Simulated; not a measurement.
# Scatterers in a linear C chain

Wanted: T(E), conductance and thermopower of the chain with each of a few defects.

Program: an electronic-structure code. Level of theory: DFT PBEsol, plane waves, PAW; relaxation of a chain's period, in the first sound run; inputs show where later runs differ. Results are calculated unless marked as measured.

Report form: the programs' logs are mostly left out.

**1. Starting point**

The cell holds 1 atom: 1 C. Its edges and angles: a = 7.500 Å, b = 7.500 Å, c = 1.414 Å, α = 90.0°, β = 90.0°, γ = 90.0°. Vacuum lies along a and b. The structure's axis is c.

**2. The relaxed wire**

Band widths follow the bond lengths, so the chain is relaxed first. The atoms and the third cell vector are free; the box across stays fixed as vacuum. Moments are seeded so that a magnetic state can form if it lies lower. A Fermi-Dirac smearing is set since the result may be a metal. The pressure printed is a third of the stress's trace over the whole box, vacuum included; only the stress along the axis is relaxed.

File input.yaml:

```yaml
crystal:
  lattice:
    - [7.5, 0.0, 0.0]
    - [0.0, 7.5, 0.0]
    - [0.0, 0.0, 1.4136]
  atoms:
    - { symbol: C, position: [0.5, 0.5, 0.0], spin: 0.3 }
magnetization:
  spin_polarized: true
kpoints:
  mp_grid: { grid: [1, 1, 57] }
scf:
  occupations: { method: fermi_dirac, width: 0.05 }
hamiltonian:
  xc: pbesol
relax:
  cell: { fix: [a, b, alpha, beta, gamma] }
  max_steps: 60
```

The run is started by

```console
$ dft run input.yaml --threads 4 --pin off --max-ram 8192MiB --backend cpu --events-out ev --progress --plain --runs-dir out
```

Wall time 4.7 s (4 threads of Intel Xeon Platinum 8259CL at 2.50GHz (Skylake/Cascade Lake), shared host); peak memory 0.38 GiB; 16 s of CPU time.

Step by step:

| step | energy less that of the first step (eV) | largest force component (eV/Å) | pressure (GPa) | volume (Å³) |
| --- | --- | --- | --- | --- |
| 1 | 0.0000 | 0.0000 | -6.72 | 79.52 |
| 2 | -0.3937 | 0.0000 | -3.86 | 75.64 |
| 3 | -0.5312 | 0.0000 | 0.43 | 71.76 |
| 4 | -0.5323 | 0.0000 | 0.01 | 72.08 |
| 5* | -0.5309 | 0.0000 | -0.01 | 72.08 |
| 6 | -0.5309 | 0.0000 | 0.01 | 72.06 |
| 7* | -0.5309 | 0.0000 | 0.01 | 72.06 |

Relaxation steps marked * repeat the geometry before them on a plane-wave basis chosen anew for their cell, so energy and pressure can jump there.

| cell as run | before | after | change |
| --- | --- | --- | --- |
| c (Å) | 1.414 | 1.281 | -9.4 % |

The relaxed structure:

```xyz
1
Lattice="7.5000 0.0000 0.0000 0.0000 7.5000 0.0000 0.0000 0.0000 1.2811" Properties=species:S:1:pos:R:3
C     3.7500    3.7500    0.0000
```

Numbers from this step:

- energy at zero smearing: -245.5850 eV
- cell length along the wire: 1.281 Å

The cell's length comes to 1.281 Å with no moment.

**3. Bands of the perfect wire**

This step: DFT PBEsol, plane waves, PAW; channels and complex bands of a perfect chain.

At the relaxed period the Bloch states of the perfect chain are found at each energy: those that move forward count the open channels, and those that decay describe how a disturbance dies away inside the wire itself. An energy step of 0.035 eV is under the 0.039 eV that the program asks for its thermal average at 300 K.

input.yaml, the sections that differ from step 2:

```yaml
crystal:
  lattice:
    - [7.5, 0.0, 0.0]
    - [0.0, 7.5, 0.0]
    - [0.0, 0.0, 1.2811296265]
  atoms:
    - { symbol: C, position: [0.5, 0.5, 0.0] }
kpoints:
  mp_grid: { grid: [1, 1, 63] }
output:
  transmission:
    e_range: [-2, 2]
    de: 0.035
    kmesh: [1, 1]
    reduced_basis: true
    leads: [[0, 0]]
# scf, hamiltonian: as in step 2
# magnetization: removed
# relax: removed
```

Wall time 3.4 s (4 threads); peak memory 0.41 GiB; 11 s of CPU time.

Numbers from this step:

```
energy at zero smearing                                  : -245.5856 eV
channels at the energy nearest the Fermi level, one spin : 2
conductance of the lead as this run defines it           : 2.000 G₀
band gap                                                 : 0 eV
```

The open channels of the lead, one spin stays at 2 for energy from -2 to 1.99 eV.

The slowest values at each energy, most degenerate partners merged, listed up to 1.5 1/Å. Table of Im kz of the slowest decaying states by energy, zero at the Fermi level:

| energy (eV) | decay 1 (Å⁻¹) | decay 2 (Å⁻¹) | decay 3 (Å⁻¹) | decay 4 (Å⁻¹) |
| --- | --- | --- | --- | --- |
| -2.000 | 0.877 | 1.28 | 1.48 | - |
| -1.790 | 0.879 | 1.26 | 1.46 | - |
| -1.615 | 0.880 | 1.24 | 1.44 | 1.49 |
| -1.405 | 0.881 | 1.22 | 1.42 | 1.47 |
| -1.195 | 0.882 | 1.19 | 1.40 | 1.45 |
| -0.985 | 0.882 | 1.17 | 1.38 | 1.43 |
| -0.810 | 0.881 | 1.15 | 1.37 | 1.42 |
| -0.600 | 0.881 | 1.13 | 1.35 | 1.40 |
| -0.390 | 0.879 | 1.10 | 1.33 | 1.38 |
| -0.215 | 0.878 | 1.08 | 1.31 | 1.36 |
| -0.005 | 0.876 | 1.05 | 1.29 | 1.34 |
| 0.205 | 0.873 | 1.02 | 1.26 | 1.32 |
| 0.415 | 0.870 | 0.996 | 1.24 | 1.30 |
| 0.590 | 0.868 | 0.972 | 1.22 | 1.28 |
| 0.800 | 0.864 | 0.943 | 1.20 | 1.26 |
| 1.010 | 0.859 | 0.912 | 1.18 | 1.24 |
| 1.185 | 0.856 | 0.886 | 1.16 | 1.22 |
| 1.395 | 0.850 | 0.853 | 1.13 | 1.20 |
| 1.605 | 0.819 | 0.845 | 1.11 | 1.17 |
| 1.815 | 0.784 | 0.839 | 1.09 | 1.15 |

By hand: the program gives 2.7549 × 10^14 S/m² over the cell's cross-section of 56.25 Å² = 5.625 × 10^-19 m², so one cell conducts 1.550 × 10^-4 S. Divided by G0 = 2e²/h = 7.748 × 10^-5 S this is 2.00 G0, a resistance of 6.45 kΩ.

At the computed energy nearest the Fermi level there are 2 channels a spin, and the thermal average gives 2.00 G₀.

**4. Relaxing the junction, 17 atoms, defect Cl placed at the side, top site**

This step: DFT PBEsol, plane waves, PAW; relaxation of a junction in a chain, ends held.

System of this step: linear C chain, Cl placed at the side, top site. The cell holds 17 atoms: 16 C and 1 Cl. Cell: a = 7.500 Å, b = 7.500 Å, c = 20.498 Å, α = 90.0°, β = 90.0°, γ = 90.0°. Regions: held atoms, 7 atoms (7 C); free atoms, 10 atoms (9 C and 1 Cl). Vacuum lies along a and b. The structure's axis is c.

10 atoms at the defect are free to relax, while 7 stay where the perfect chain has them, so that the ends still repeat as a lead.

File input.yaml:

```yaml
crystal:
  lattice:
    - [7.5, 0.0, 0.0]
    - [0.0, 7.5, 0.0]
    - [0.0, 0.0, 20.4980740246]
  atoms:
    - { symbol: C, position: [0.5, 0.5, 0.0] }
    - { symbol: C, position: [0.5, 0.5, 0.0625] }
    - { symbol: C, position: [0.5, 0.5, 0.125] }
    - { symbol: C, position: [0.5, 0.5, 0.1875] }
    - { symbol: C, position: [0.5, 0.5, 0.25] }
    - { symbol: C, position: [0.5, 0.5, 0.3125] }
    - { symbol: C, position: [0.5, 0.5, 0.375] }
    - { symbol: C, position: [0.5, 0.5, 0.4375] }
    - { symbol: C, position: [0.5, 0.5, 0.5] }
    - { symbol: C, position: [0.5, 0.5, 0.5625] }
    - { symbol: C, position: [0.5, 0.5, 0.625] }
    - { symbol: C, position: [0.5, 0.5, 0.6875] }
    - { symbol: C, position: [0.5, 0.5, 0.75] }
    - { symbol: C, position: [0.5, 0.5, 0.8125] }
    - { symbol: C, position: [0.5, 0.5, 0.875] }
    - { symbol: C, position: [0.5, 0.5, 0.9375] }
    - { symbol: Cl, position: [0.5, 0.730213333, 0.5] }
kpoints:
  mp_grid: { grid: [1, 1, 3] }
scf:
  occupations: { method: fermi_dirac, width: 0.05 }
hamiltonian:
  xc: pbesol
relax:
  constraints: [{ sites: [0, 1, 2, 3, 13, 14, 15] }]
  f_tol: 0.03
  max_steps: 40
```

The job ended after 24 s (4 threads; peak memory 1.1 GiB).

This run has no spin polarisation although its electron count is odd.

Step by step:

| step | energy less that of the first step (eV) | largest force component (eV/Å) |
| --- | --- | --- |
| 1 | 0.0000 | 5.9682 |
| 2 | -0.9144 | 3.5371 |
| 3 | -1.6654 | 2.2573 |
| 4 | -2.0824 | 1.8145 |
| 5 | -2.2522 | 1.1011 |
| 6 | -2.3364 | 0.6122 |
| 7 | -2.3563 | 0.3226 |
| 8 | -2.3586 | 0.0441 |
| 9 | -2.3587 | 0.0140 |

The run keeps the 4 symmetry operations that it works with, so distortions that break them were not tested.

The atoms that moved most (Å):

| atom | dx | dy | dz | length |
| --- | --- | --- | --- | --- |
| Cl17 | 0.000 | 0.965 | 0.000 | 0.965 |
| C9 | 0.000 | 0.908 | 0.000 | 0.908 |
| C10 | 0.000 | 0.371 | -0.020 | 0.372 |
| C8 | 0.000 | 0.371 | 0.020 | 0.372 |
| C11 | 0.000 | 0.202 | -0.047 | 0.207 |
| C7 | 0.000 | 0.202 | 0.047 | 0.207 |
| C12 | 0.000 | 0.071 | -0.019 | 0.074 |
| C6 | 0.000 | 0.071 | 0.019 | 0.074 |

Final coordinates:

```cif
data_structure
_symmetry_space_group_name_H-M 'P 1'
_symmetry_Int_Tables_number 1
_cell_length_a 7.5000
_cell_length_b 7.5000
_cell_length_c 20.4981
_cell_angle_alpha 90.000
_cell_angle_beta 90.000
_cell_angle_gamma 90.000
_cell_volume 1153.02
loop_
_atom_site_label
_atom_site_type_symbol
_atom_site_fract_x
_atom_site_fract_y
_atom_site_fract_z
_atom_site_occupancy
C1 C 0.50000 0.50000 0.00000 1
C2 C 0.50000 0.50000 0.06250 1
C3 C 0.50000 0.50000 0.12500 1
C4 C 0.50000 0.50000 0.18750 1
C5 C 0.50000 0.50304 0.25114 1
C6 C 0.50000 0.50947 0.31345 1
C7 C 0.50000 0.52690 0.37730 1
C8 C 0.50000 0.54951 0.43850 1
C9 C 0.50000 0.62106 0.50000 1
C10 C 0.50000 0.54951 0.56150 1
C11 C 0.50000 0.52690 0.62270 1
C12 C 0.50000 0.50947 0.68655 1
C13 C 0.50000 0.50304 0.74886 1
C14 C 0.50000 0.50000 0.81250 1
C15 C 0.50000 0.50000 0.87500 1
C16 C 0.50000 0.50000 0.93750 1
Cl17 Cl 0.50000 0.85890 0.50000 1
```

Numbers from this step:

* energy at zero smearing: -4989.9965 eV

The largest force component on a free atom ends at 0.014 eV/Å, under the limit of 0.03. Cl ends nearest to C at 1.78 Å. 1 atom of the wire itself, hydrogen apart, moved by over 0.45 Å, up to 0.91 Å.

**5. Transmission between the leads, 17 atoms, defect Cl placed at the side, top site**

This step: DFT PBEsol, plane waves, PAW; transmission of a junction in a chain.

The cell is now read as a scatterer between two semi-infinite leads, named by two sites one period apart. The scattering states in its self-consistent potential are matched to the leads' states at each energy. One point across is taken, as for a wire in vacuum.

File input.yaml:

```yaml
crystal:
  lattice:
    - [7.5, 0.0, 0.0]
    - [0.0, 7.5, 0.0]
    - [0.0, 0.0, 20.4980740246]
  atoms:
    - { symbol: C, position: [0.5, 0.5, 0.0] }
    - { symbol: C, position: [0.5, 0.5, 0.0625] }
    - { symbol: C, position: [0.5, 0.5, 0.125] }
    - { symbol: C, position: [0.5, 0.5, 0.1875] }
    - { symbol: C, position: [0.5, 0.5030408328, 0.2511417261] }
    - { symbol: C, position: [0.5, 0.5094670183, 0.3134474919] }
    - { symbol: C, position: [0.5, 0.5269003063, 0.3772963471] }
    - { symbol: C, position: [0.5, 0.549507855, 0.4384979757] }
    - { symbol: C, position: [0.5, 0.6210627379, 0.5] }
    - { symbol: C, position: [0.5, 0.549507855, 0.5615020243] }
    - { symbol: C, position: [0.5, 0.5269003063, 0.6227036529] }
    - { symbol: C, position: [0.5, 0.5094670183, 0.6865525081] }
    - { symbol: C, position: [0.5, 0.5030408328, 0.7488582739] }
    - { symbol: C, position: [0.5, 0.5, 0.8125] }
    - { symbol: C, position: [0.5, 0.5, 0.875] }
    - { symbol: C, position: [0.5, 0.5, 0.9375] }
    - { symbol: Cl, position: [0.5, 0.8588959068, 0.5] }
kpoints:
  mp_grid: { grid: [1, 1, 6] }
scf:
  occupations: { method: fermi_dirac, width: 0.05 }
hamiltonian:
  xc: pbesol
output:
  transmission:
    e_range: [-2, 2]
    de: 0.035
    kmesh: [1, 1]
    reduced_basis: true
    leads: [[15, 0]]
  dos: { projected: true, e_range: [-4, 3] }
  write_potential: true
  write_density: true
  volumetric_format: npy
  elf: true
```

Run time: 17 s. Hardware: 4 threads; peak memory 1.4 GiB; 58 s of CPU time.

Numbers from this step:

```
energy at zero smearing                                      : -4990.0509 eV
transmission at the energy nearest the Fermi level, one spin : 1.066
step of the lead's Hamiltonian                               : 6.6 meV
conductance of the junction                                  : 1.066 G₀
```

The transmission, one spin by energy, zero at the Fermi level:

energy (eV), transmission, one spin and a bar from the least value:
```
   -2.000       0.73 
   -1.790       0.81 ######
   -1.615       0.85 #########
   -1.405       0.89 ############
   -1.195       0.93 ###############
   -0.985       0.97 ##################
   -0.810       0.99 ####################
   -0.600       1.02 ######################
   -0.390       1.04 ########################
   -0.215       1.06 #########################
   -0.005       1.07 ##########################
    0.205       1.07 ##########################
    0.415       1.07 #########################
    0.590       1.06 #########################
    0.800       1.06 #########################
    1.010       1.06 #########################
    1.185       1.06 #########################
    1.395       1.07 ##########################
    1.605       1.09 ############################
    1.815       1.12 ##############################
```

The open channels of the lead, one spin stays at 2 for energy from -2 to 1.99 eV.

Projected DOS an atom over height of the atomic layer and energy from the Fermi level. Layers: C C C C C C C C CCl C C C C C C C (hydrogen named only where alone); broadened by a Gaussian of 0.15 eV, since few k-points sample the long cell.

Ten even steps from '0' (0.03 states/eV) to '9' (1.55 states/eV), each cell a mean:
```
2020110202011020
1011111111111110
0000000000000000
0000000000000000
0101000000000101
0303020202020303
0303030212030303
0000000000000000
0000000000000000
0000000010000000
3021120313021120
3021120212021120
1010010111010010
0010110121011010
0210302323203012
0210301343103012
0100101171101001
2002102191201200
4104204373402401
2002102232201200
0131023121320131
0372047323740273
```
Columns: height of the atomic layer (Å) from 0 to 19.2; rows upwards: energy from the Fermi level (eV) from -3.98 to 1.47.

Valence density in the cb plane at fractional x = 0.500, with atoms of C and Cl within 0.2 Å of it. It is the smooth field of the valence electrons, not physical close to the nuclei.

Ten even steps from '0' (0.0 e/Å³) to '9' (2.4 e/Å³), each cell a mean:
```
00000000000000000000134310000000000000000000
00000000000000000001465641000000000000000000
00000000000000000001560551000000000000000000
00000000000000000001465641000000000000000000
00000000000000000000246520000000000000000000
00000000000000000000135420000000000000000000
00000000000000011112356532111100000000000000
11111111222222334456787876544332222221111111
55555555566666778988875688898776666655555555
98998899799889978986532346799799889988988998
77777777677665554433110013344555667767777777
33333323322222111110000000111112222233233333
00000000000000000000000000000000000000000000
00000000000000000000000000000000000000000000
00000000000000000000000000000000000000000000
00000000000000000000000000000000000000000000
00000000000000000000000000000000000000000000
00000000000000000000000000000000000000000000
00000000000000000000000000000000000000000000
00000000000000000000000000000000000000000000
```
Columns run along c (16.0 Å, from fractional 0.11 to 0.89 of the cell), rows up along b (7.5 Å). Atoms in or near the plane, at fractional coordinates: C at (0.12, 0.50), C at (0.19, 0.50), C at (0.25, 0.50), C at (0.31, 0.51), C at (0.38, 0.53), C at (0.44, 0.55), C at (0.50, 0.62), C at (0.56, 0.55), C at (0.62, 0.53), C at (0.69, 0.51), C at (0.75, 0.50), C at (0.81, 0.50), C at (0.88, 0.50), Cl at (0.50, 0.86).

ELF in the cb plane at fractional x = 0.500, with atoms of C and Cl within 0.2 Å of it. It is the smooth field of the valence electrons, not physical close to the nuclei.

Values, 11 rows by 16 columns, each cell a mean:
```
0.00 0.00 0.00 0.00 0.00 0.02 0.46 0.84 0.80 0.69 0.11 0.00 0.00 0.00 0.00 0.00
0.00 0.00 0.00 0.01 0.00 0.00 0.36 0.82 0.61 0.67 0.04 0.00 0.01 0.00 0.00 0.00
0.07 0.08 0.06 0.10 0.08 0.10 0.10 0.54 0.70 0.20 0.10 0.07 0.10 0.07 0.07 0.08
0.42 0.44 0.40 0.49 0.45 0.53 0.57 0.52 0.49 0.49 0.62 0.44 0.50 0.42 0.42 0.44
0.65 0.68 0.72 0.72 0.64 0.57 0.61 0.69 0.59 0.48 0.62 0.71 0.71 0.65 0.66 0.72
0.44 0.49 0.66 0.59 0.47 0.53 0.73 0.60 0.49 0.64 0.54 0.66 0.62 0.46 0.44 0.59
0.66 0.69 0.68 0.71 0.65 0.58 0.69 0.42 0.19 0.67 0.60 0.62 0.72 0.66 0.67 0.70
0.29 0.32 0.26 0.32 0.27 0.16 0.26 0.13 0.04 0.26 0.18 0.20 0.33 0.27 0.29 0.31
0.04 0.04 0.03 0.04 0.03 0.01 0.01 0.00 0.00 0.01 0.01 0.02 0.05 0.03 0.04 0.04
0.00 0.00 0.00 0.00 0.00 0.00 0.01 0.04 0.04 0.02 0.00 0.00 0.00 0.00 0.00 0.00
0.00 0.00 0.00 0.00 0.00 0.01 0.17 0.41 0.44 0.29 0.04 0.00 0.00 0.00 0.00 0.00
```
Columns run along c (16.0 Å, from fractional 0.11 to 0.89 of the cell), rows up along b (7.5 Å). Atoms in or near the plane, at fractional coordinates: C at (0.12, 0.50), C at (0.19, 0.50), C at (0.25, 0.50), C at (0.31, 0.51), C at (0.38, 0.53), C at (0.44, 0.55), C at (0.50, 0.62), C at (0.56, 0.55), C at (0.62, 0.53), C at (0.69, 0.51), C at (0.75, 0.50), C at (0.81, 0.50), C at (0.88, 0.50), Cl at (0.50, 0.86).

Electrostatic potential energy in the cb plane at fractional x = 0.500, with atoms of C and Cl within 0.2 Å of it. With pseudopotentials it is smooth inside the atoms' cores, unlike the true potential.

Ten even steps from '0' (-71 eV) to '9' (2 eV), each cell a mean:
```
99999999999999999999976789999999999999999999
99999999999999999999732379999999999999999999
99999999999999999999621259999999999999999999
99999999999999999999732369999999999999999999
99999999999999999999865689999999999999999999
99999999999999999999876789999999999999999999
99999999999999999988731378899999999999999999
88998898889888767744520154477678888888988998
53664475356236302400452440043036326534743663
00230041013003201411588861141014003201400230
21441153136226645877899987786456225412621441
77887788788788989999999999999888878877877887
99999999999999999999999999999999999999999999
99999999999999999999999999999999999999999999
99999999999999999999999999999999999999999999
99999999999999999999999999999999999999999999
99999999999999999999999999999999999999999999
99999999999999999999999999999999999999999999
99999999999999999999999999999999999999999999
99999999999999999999999999999999999999999999
```
Columns run along c (16.0 Å, from fractional 0.11 to 0.89 of the cell; values clipped at the 3rd and 97th percentile), rows up along b (7.5 Å). Atoms in or near the plane, at fractional coordinates: C at (0.12, 0.50), C at (0.19, 0.50), C at (0.25, 0.50), C at (0.31, 0.51), C at (0.38, 0.53), C at (0.44, 0.55), C at (0.50, 0.62), C at (0.56, 0.55), C at (0.62, 0.53), C at (0.69, 0.51), C at (0.75, 0.50), C at (0.81, 0.50), C at (0.88, 0.50), Cl at (0.50, 0.86).

By hand: the program gives 1.4688 × 10^14 S/m² over the cell's cross-section of 56.25 Å² = 5.625 × 10^-19 m², so one cell conducts 8.262 × 10^-5 S. Divided by G0 = 2e²/h = 7.748 × 10^-5 S this is 1.07 G0, a resistance of 12.1 kΩ.

The conductance is 1.07 G₀, with 2 channels a spin open in the lead. The lead's Hamiltonian steps by 6.6 meV, which the program lets pass, though it counts in the error estimate.

(Continued in part 2 of 3.)

[Logs are printed without paths, hosts, clocks, repeated set-up lines and the standing remarks that a program may print on its own settings, such as how far it seeks lower states.]

[Hosts, paths, dates, database ids (printed as entryN), source tags and the programs' standing remarks are cut or masked in the printed files.]
